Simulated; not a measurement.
# Amorphous B2O3: valence band and core levels, part 3 of 7

Aim: make a small model of amorphous B2O3 and see how disorder spreads its core levels and valence spectrum.

DFT, PBE, plane-wave PAW, default files, scalar-relativistic.

So far. Step 3 (Dynamics at 2600 K): Beyond half the shortest lattice vector, 4.0 Å, g(r) counts periodic images.

### Step 4. Dynamics at 1430 K

A short run with the thermostat set to 1430 K, starting from rest and too brief to equilibrate, lets it settle further; the cutoff and mesh are cut down, since only a plausible structure is wanted.

input.yaml

```yaml
crystal:
  lattice:
    - [7.936535026, 0.0, 0.0]
    - [0.0, 7.936535026, 0.0]
    - [0.0, 0.0, 7.936535026]
  atoms:
    - { symbol: B, position: [0.4935961646, 0.4486968301, 0.4309550341] }
    - { symbol: B, position: [0.241196507, 1.0600287532, 0.3247973777] }
    - { symbol: B, position: [0.6932537827, 0.2637254947, 0.6331550531] }
    - { symbol: B, position: [0.0075631038, -0.1498906512, 0.8148175202] }
    - { symbol: B, position: [0.7231004801, 0.0312432448, 0.0632657615] }
    - { symbol: B, position: [0.0057268595, 0.1257924694, 0.2877614345] }
    - { symbol: B, position: [0.6838709916, 0.5055127787, 0.2021474748] }
    - { symbol: B, position: [0.8245872695, 0.2192802271, 0.2570212419] }
    - { symbol: B, position: [0.9156177906, 0.3946851394, 0.6962891151] }
    - { symbol: B, position: [0.9092810795, 0.1322708432, 0.7860152261] }
    - { symbol: B, position: [0.2927926975, 0.4757427546, 0.9151206268] }
    - { symbol: B, position: [0.7697304152, 0.7874322282, 1.0373465136] }
    - { symbol: B, position: [0.3096053928, 0.6819108675, 0.8549677725] }
    - { symbol: B, position: [0.4709461384, 0.6479374109, 0.6504116838] }
    - { symbol: B, position: [0.1020864537, 0.6998890133, 1.1793648603] }
    - { symbol: B, position: [0.8411178694, 0.682082457, 0.6469470333] }
    - { symbol: O, position: [0.9348702328, 0.5264724516, 0.586015581] }
    - { symbol: O, position: [0.5983977467, 0.3319218373, 0.5039138557] }
    - { symbol: O, position: [0.4369832636, 0.7435229019, 0.7763380699] }
    - { symbol: O, position: [0.6586012652, 0.9406732625, -0.0680566405] }
    - { symbol: O, position: [0.3837131682, 0.5398368673, 0.557468495] }
    - { symbol: O, position: [0.0449063826, 1.033458654, 0.8145093983] }
    - { symbol: O, position: [0.3727625709, 0.9808526718, 0.2491649612] }
    - { symbol: O, position: [-0.0975943648, 0.7329800141, 0.9309259327] }
    - { symbol: O, position: [0.0847930648, 0.9750762611, 0.3438774855] }
    - { symbol: O, position: [0.3592922042, 0.3403456646, -0.1409197054] }
    - { symbol: O, position: [0.2151888956, 0.6668310987, 0.2925175782] }
    - { symbol: O, position: [1.0058178034, 0.6140882977, 1.070874887] }
    - { symbol: O, position: [0.5050076569, 0.4904125212, 0.2557514338] }
    - { symbol: O, position: [0.6641764819, 0.6544128166, 0.6468345822] }
    - { symbol: O, position: [0.9980172124, 0.2831926792, 0.786583408] }
    - { symbol: O, position: [0.8141588523, 0.9177471855, 0.1739134017] }
    - { symbol: O, position: [-0.1913786165, 0.398417655, 0.26675552] }
    - { symbol: O, position: [0.7673593056, 0.128513111, 0.6789313489] }
    - { symbol: O, position: [0.6815500681, 0.625500017, 1.0544799555] }
    - { symbol: O, position: [0.1422507616, 0.2317206519, 0.2864579327] }
    - { symbol: O, position: [0.3959350112, 0.0518592715, 0.4257463325] }
    - { symbol: O, position: [0.1827358789, 0.8085777412, -0.1487026412] }
    - { symbol: O, position: [0.7875935409, 0.1982559356, 0.0720694543] }
    - { symbol: O, position: [-0.0639997781, 0.8314316884, 0.6580451697] }
kpoints:
  mp_grid: { grid: [1, 1, 1] }
scf:
  occupations: { method: fermi_dirac, width: 0.1 }
  n_extra_bands: 26
hamiltonian:
  xc: pbe
  pseudopotentials: { kind: paw }
output:
  forces: true
basis:
  ecutwfc: 320
md:
  timestep: 1.5
  n_steps: 120
  ensemble: nvt_langevin
  temperature: 1430
  seed: 2
```

The run is started by

```sh
dft run input.yaml --threads 8 --pin off --max-ram 40960MiB --backend cuda --events-out ev --progress --plain --runs-dir out
```

Numbers of over 12 decimals in the logs are rounded to 6 here.

Output:

```text
[...]
Crystal: 40 atoms, lattice volume = 499.911 Å³
Basis set: ecut = 320 eV, 6619 PW (Γ), exchange–correlation on 96×96×96 points (8 copies of the dense FFT grid, shifted against one another)
Bands: 122, of which v1, the nominal top of the filled ones, is band 96 counted from 1 (95 counted from 0)
Symmetry: 1 space group operations
k-points: 1
[...]
SCF iter   1: F=—  HF=-16106.108358 eV  |F-HF|=—  |Δ(HF+E_count)|=         —  Δρ=1.82e-2  dr2=2.48e0  ethr=1.77e-3  ⟨swp⟩=7.0  Hψ=532  notcnv=0  defer=11
[...]
SCF iter   2: F=—  HF=-16107.456548 eV  |F-HF|=—  |Δ(HF+E_count)|=    1.35e0  Δρ=6.34e-2  dr2=3.14e1  ethr=1.29e-3  ⟨swp⟩=3.0  Hψ=234  notcnv=0  defer=18  recentre
[...]
SCF iter  21: F=-16105.728716 eV  HF=-16105.728716 eV  |F-HF|=1.76e-8  |Δ(HF+E_count)|=   6.03e-9  Δρ=2.62e-6  dr2=3.56e-8  ethr=2.08e-11  ⟨swp⟩=3.0  Hψ=397  notcnv=0
SCF 1 converged in 21 iterations: F = -16105.728716 eV  dr2 = 3.56e-8
[...]
md step     0: t =     0.00 fs  T =     0.0 K  F+E_penalty+E_count = -16105.72871555 eV  E_kin = 0.000000 eV  (21 SCF iters)
[...]
SCF 2 converged in 13 iterations: F = -16106.166322 eV  dr2 = 2.89e-8
md step     1: t =     1.50 fs  T =   128.8 K  F+E_penalty+E_count = -16106.16632153 eV  E_kin = 0.666169 eV  (13 SCF iters)
[...]
SCF 3 converged in 16 iterations: F = -16107.305156 eV  dr2 = 1.79e-8
md step     2: t =     3.00 fs  T =   378.4 K  F+E_penalty+E_count = -16107.30515600 eV  E_kin = 1.956478 eV  (16 SCF iters)
[... from here on, the SCF cycles and remarks between the steps are left out ...]
md step    16: t =    24.00 fs  T =  1005.0 K  F+E_penalty+E_count = -16110.36235671 eV  E_kin = 5.196144 eV  (14 SCF iters)
md step    17: t =    25.50 fs  T =  1005.0 K  F+E_penalty+E_count = -16110.28109590 eV  E_kin = 5.196216 eV  (16 SCF iters)
md step    18: t =    27.00 fs  T =  1062.3 K  F+E_penalty+E_count = -16110.50121175 eV  E_kin = 5.492771 eV  (13 SCF iters)
md step    19: t =    28.50 fs  T =  1177.6 K  F+E_penalty+E_count = -16110.91792631 eV  E_kin = 6.088592 eV  (15 SCF iters)
md step    20: t =    30.00 fs  T =  1287.5 K  F+E_penalty+E_count = -16111.27368629 eV  E_kin = 6.656991 eV  (19 SCF iters)
md step    21: t =    31.50 fs  T =  1351.3 K  F+E_penalty+E_count = -16111.51707424 eV  E_kin = 6.986899 eV  (16 SCF iters)
md step    22: t =    33.00 fs  T =  1414.1 K  F+E_penalty+E_count = -16111.77742700 eV  E_kin = 7.311514 eV  (14 SCF iters)
md step    23: t =    34.50 fs  T =  1442.2 K  F+E_penalty+E_count = -16112.06798774 eV  E_kin = 7.456923 eV  (15 SCF iters)
md step    24: t =    36.00 fs  T =  1515.3 K  F+E_penalty+E_count = -16112.30376447 eV  E_kin = 7.834460 eV  (14 SCF iters)
md step    25: t =    37.50 fs  T =  1562.1 K  F+E_penalty+E_count = -16112.38089762 eV  E_kin = 8.076858 eV  (15 SCF iters)
md step    26: t =    39.00 fs  T =  1569.2 K  F+E_penalty+E_count = -16112.23282410 eV  E_kin = 8.113346 eV  (15 SCF iters)
md step    27: t =    40.50 fs  T =  1576.7 K  F+E_penalty+E_count = -16111.81791692 eV  E_kin = 8.152415 eV  (15 SCF iters)
md step    28: t =    42.00 fs  T =  1519.4 K  F+E_penalty+E_count = -16111.20219434 eV  E_kin = 7.856137 eV  (14 SCF iters)
md step    29: t =    43.50 fs  T =  1457.6 K  F+E_penalty+E_count = -16110.65822550 eV  E_kin = 7.536337 eV  (12 SCF iters)
md step    30: t =    45.00 fs  T =  1343.5 K  F+E_penalty+E_count = -16110.43527497 eV  E_kin = 6.946605 eV  (19 SCF iters)
md step    31: t =    46.50 fs  T =  1380.3 K  F+E_penalty+E_count = -16110.51452567 eV  E_kin = 7.136669 eV  (15 SCF iters)
md step    32: t =    48.00 fs  T =  1388.3 K  F+E_penalty+E_count = -16110.74070691 eV  E_kin = 7.178168 eV  (15 SCF iters)
md step    33: t =    49.50 fs  T =  1478.8 K  F+E_penalty+E_count = -16110.97963090 eV  E_kin = 7.646134 eV  (14 SCF iters)
[...]
SCF iter   1: F=—  HF=-16111.114321 eV  |F-HF|=—  |Δ(HF+E_count)|=         —  Δρ=1.67e-3  dr2=1.39e-2  ethr=6.93e-5  ⟨swp⟩=3.0  Hψ=288  notcnv=0  defer=20
[...]
SCF iter   2: F=—  HF=-16111.112745 eV  |F-HF|=—  |Δ(HF+E_count)|=   1.58e-3  Δρ=1.12e-3  dr2=6.30e-3  ethr=7.26e-6  ⟨swp⟩=2.0  Hψ=234  notcnv=0  defer=20
[...]
SCF iter   5: F=—  HF=-16111.112326 eV  |F-HF|=—  |Δ(HF+E_count)|=   1.69e-4  Δρ=1.46e-4  dr2=1.12e-4  ethr=1.32e-7  ⟨swp⟩=3.0  Hψ=186  notcnv=0  defer=20
[...]
SCF iter  11: F=—  HF=-16111.113104 eV  |F-HF|=—  |Δ(HF+E_count)|=   8.67e-8  Δρ=7.18e-6  dr2=3.50e-7  ethr=5.33e-10  ⟨swp⟩=2.0  Hψ=168  notcnv=0  defer=20
[...]
SCF iter  13: F=-16111.113104 eV  HF=-16111.113104 eV  |F-HF|=2.07e-8  |Δ(HF+E_count)|=  3.60e-10  Δρ=2.49e-6  dr2=3.17e-8  ethr=2.08e-11  ⟨swp⟩=4.0  Hψ=390  notcnv=0
SCF 35 converged in 13 iterations: F = -16111.113104 eV  dr2 = 3.17e-8
md step    34: t =    51.00 fs  T =  1519.8 K  F+E_penalty+E_count = -16111.11310400 eV  E_kin = 7.858180 eV  (13 SCF iters)
[...]
```

The job ended after 28 s (1 × NVIDIA GB200 with 8 threads of Arm Neoverse V2, shared host; peak memory 1 GiB; 52 s of CPU time).

The trajectory, sampled:

| time (fs) | T (K) | potential (meV/atom) |
| --- | --- | --- |
| 0.0 | 0 | 0.0 |
| 12.0 | 1248 | -137.6 |
| 24.0 | 1005 | -115.8 |
| 36.0 | 1515 | -164.4 |
| 48.0 | 1388 | -125.3 |
| 60.0 | 1354 | -112.8 |
| 72.0 | 1303 | -131.7 |
| 84.0 | 1413 | -131.8 |
| 96.0 | 1508 | -142.0 |
| 108.0 | 1313 | -122.3 |
| 120.0 | 1379 | -139.0 |
| 132.0 | 1176 | -116.4 |
| 144.0 | 1232 | -111.0 |
| 156.0 | 1093 | -107.3 |
| 168.0 | 1383 | -139.2 |
| 180.0 | 1166 | -101.0 |

Mean square displacement at the end: B 0.45 Å², O 0.59 Å².

Positions (Å) and forces (eV/Å) at 180.0 fs:

```xyz
40
Lattice="7.937 0.000 0.000 0.000 7.937 0.000 0.000 0.000 7.937" Properties=species:S:1:pos:R:3:forces:R:3 pbc="T T T"
B     4.077    3.016    3.497   -0.080   -2.125   -0.731
B     1.694    8.934    2.470   -3.407   -0.770   -0.085
B     5.673    1.727    4.876   -2.890    0.478   -2.218
B    -0.036   -1.345    6.488    1.382   -0.794   -0.629
B     5.485   -0.027    0.752   -0.113    2.563    0.359
B     0.021    1.943    2.334    0.076   -2.495    0.626
B     4.873    3.931    1.263   -3.601    0.305    1.546
B     6.536    2.144    1.475    1.295    5.406    1.337
B     6.935    2.716    5.563   -2.323    3.955   -3.943
B     6.972    0.771    6.327   -1.237    1.216   -0.011
B     2.500    4.348    6.956   -0.281   -0.524    1.641
B     4.734    6.319    8.788    0.177   -1.743   -2.650
B     2.457    5.907    6.240   -1.860   -2.874    2.162
B     3.911    5.122    4.496    1.902   -2.441    2.096
B     0.237    5.174    8.800    0.644   -0.787   -1.669
B     6.596    5.234    4.730   -0.154    1.219    2.224
O     7.100    4.015    5.220   -0.118    0.864   -0.905
O     4.658    1.696    3.893    1.440    3.845   -0.803
O     3.161    5.990    5.186    3.665    0.890   -4.869
O     4.635    7.390   -0.202    0.426   -1.426    1.937
O     3.580    3.677    4.575    0.051    2.950   -1.020
O    -0.468    7.783    7.128   -0.025   -0.624   -0.167
O     2.564    7.700    1.817   -1.081    1.316    0.856
O    -0.586    5.500    7.612    1.423    0.000   -0.613
O     0.407    8.825    3.209   -0.514   -0.524    0.737
O     2.798    3.257   -0.463   -0.376    0.273   -0.661
O     0.653    5.496    2.000   -0.178    0.198    0.619
O     8.531    4.288    7.655   -0.516    0.976    0.755
O     3.794    3.466    2.170    3.152    0.058    0.374
O     5.270    5.366    4.295    0.857    0.307   -0.632
O     7.718    2.073    6.317    0.700   -4.535    2.134
O     5.403    7.027    1.888    0.057    0.052   -1.688
O    -1.796    3.714    1.206    3.761   -6.185    1.815
O     5.625    0.657    5.632    4.058   -1.373    2.811
O     4.670    4.968    8.333   -2.379    4.941    0.877
O     1.252    2.115    1.791    1.452    2.856   -2.693
O     2.897    0.645    2.919    2.551   -1.935    0.433
O     1.413    6.641   -1.619   -2.917    1.898    1.936
O     6.035    1.324    0.636   -2.723   -3.712   -0.826
O    -0.520    6.335    5.150   -2.293   -1.697   -0.462
```

The pair distribution g(r) has structure finer than the step of the table below, so its rows give means over 0.2 Å, whole bins alone (the curve runs from 0.0347 to 5.52 Å). Peaks (Å: height): O–O 2.26: 2.20, 2.40: 2.43, 2.81: 1.26, 3.58: 1.40, 3.92: 1.45, 4.06: 1.40, 4.62: 1.26; O–B 1.35: 9.86, 3.51: 1.52; B–B 1.77: 3.03, 2.53: 2.26, 3.58: 1.44, 4.41: 1.61, 4.62: 1.50, 4.76: 1.46, 4.90: 1.56.

From the last frames. Pair distribution g(r) against r; means over each step:

| r (Å) | O–O | O–B | B–B |
| --- | --- | --- | --- |
| 1.0 | 0 | 0 | 0 |
| 1.2 | 0.0259 | 2.24 | 0 |
| 1.4 | 0.364 | 7.82 | 0 |
| 1.6 | 0.212 | 1.33 | 0.650 |
| 1.8 | 0.0311 | 0.104 | 1.77 |
| 2.0 | 0.132 | 0.0322 | 0.159 |
| 2.2 | 1.11 | 0.121 | 0.465 |
| 2.4 | 2.13 | 0.324 | 1.63 |
| 2.6 | 1.46 | 0.524 | 1.54 |
| 2.8 | 1.05 | 0.738 | 0.512 |
| 3.0 | 0.656 | 0.967 | 0.403 |
| 3.2 | 0.568 | 0.913 | 0.387 |
| 3.4 | 0.746 | 1.25 | 0.825 |
| 3.6 | 1.13 | 1.28 | 1.04 |
| 3.8 | 1.12 | 1.21 | 0.818 |
| 4.0 | 1.25 | 0.978 | 0.880 |
| 4.2 | 0.931 | 0.924 | 1.21 |
| 4.4 | 0.896 | 0.908 | 1.52 |
| 4.6 | 1.11 | 1.07 | 1.29 |
| 4.8 | 1.08 | 1.16 | 1.29 |
| 5.0 | 0.864 | 1.06 | 1.05 |
| 5.2 | 0.917 | 1.00 | 0.670 |
| 5.4 | 0.885 | 1.00 | 0.772 |

Beyond half the shortest lattice vector, 4.0 Å, g(r) counts periodic images.

This step gave:

- free energy: -16109.7702 eV
- energy at zero smearing: -16109.5671 eV
- smearing term TS: 0.4063 eV
- Fermi energy: 0.8429 eV
- gap by band count: 0.09098 eV

[end of part 3 of 7]

[Logs are printed without paths, hosts, clocks, repeated set-up lines and the standing remarks that a program may print on its own settings, such as how far it seeks lower states.]

[Hosts, paths, dates, database ids (printed as entryN), source tags and the programs' standing remarks are cut or masked in the printed files.]

[Maps of the electrostatic potential energy from the program leave out the sawtooth potential of an applied field or a dipole correction, so their vacuum need not be flat; work functions include it.]
